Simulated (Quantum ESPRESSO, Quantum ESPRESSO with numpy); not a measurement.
Computed results, one entry a study.

```cif
data_alga3n4
_symmetry_space_group_name_H-M 'P-43m'
_symmetry_Int_Tables_number 215
_cell_length_a 4.4666
_cell_length_b 4.4666
_cell_length_c 4.4666
_cell_angle_alpha 90.000
_cell_angle_beta 90.000
_cell_angle_gamma 90.000
_cell_volume 89.11
loop_
_atom_site_label
_atom_site_type_symbol
_atom_site_symmetry_multiplicity
_atom_site_Wyckoff_symbol
_atom_site_fract_x
_atom_site_fract_y
_atom_site_fract_z
_atom_site_occupancy
Ga1 Ga 3 d 0.00000 0.00000 0.50000 1
Al1 Al 1 b 0.50000 0.50000 0.50000 1
N1 N 4 e 0.25508 0.25508 0.74492 1
_calc_subject 'AlGa3N4 (ordered alloy, x = 0.75, cubic ordering, run in its primitive cell, cell built by hand): band edges, effective masses and transport'
_calc_method 'DFT PBEsol, scalar-relativistic, plane waves, GBRV ultrasoft pseudopotentials'
_calc_program 'Quantum ESPRESSO 7.5 and Quantum ESPRESSO with numpy post-processing'
_calc_settings_of_one_run 'cutoff 45 Ry, 6×6×6 k-mesh, fixed occupations, SCF threshold 1.00e-11 Ry'
_calc_cost '6 runs, 4 min in all on 4 MPI ranks of Arm Neoverse V2, shared host (the runs of this entry)'
_calc_notes 'The structure was built from a prototype and need not be the compound’s stable phase. The valence top is 3-fold degenerate, so holes have several branches whose masses depend on direction. Spin–orbit coupling, left out here, would split a branch off, which lowers the hole density of states and the p-type Seebeck coefficient. Semilocal functionals usually give gaps that are too small, and light masses that are too light along with them. Spin–orbit coupling is left out, which can shift and split bands of the heavier elements.'
_calc_gap '2.307 eV, direct'
_calc_valence_band_maximum 'Γ'
_calc_conduction_band_minimum 'Γ'
_calc_electron_masses_m '0.206, 0.206, 0.206'
_calc_hole_masses_along_100_from_the_top_branch_down_m '1.1, 1.1, 0.213'
_calc_hole_masses_along_111_from_the_top_branch_down_m '2.93, 2.93, 0.171'
_calc_seebeck_coefficient_at_300_k_p_type_1e19_cm_minus3_x_y_z '485, 485, 485 µV/K'
```

[Launcher and loader lines and one remark on files are left out of these logs.]

[Logs are printed without paths, hosts, clocks, repeated set-up lines and the standing remarks that a program may print on its own settings, such as how far it seeks lower states.]

[Hosts, paths, dates, database ids (printed as entryN), source tags and the programs' standing remarks are cut or masked in the printed files.]
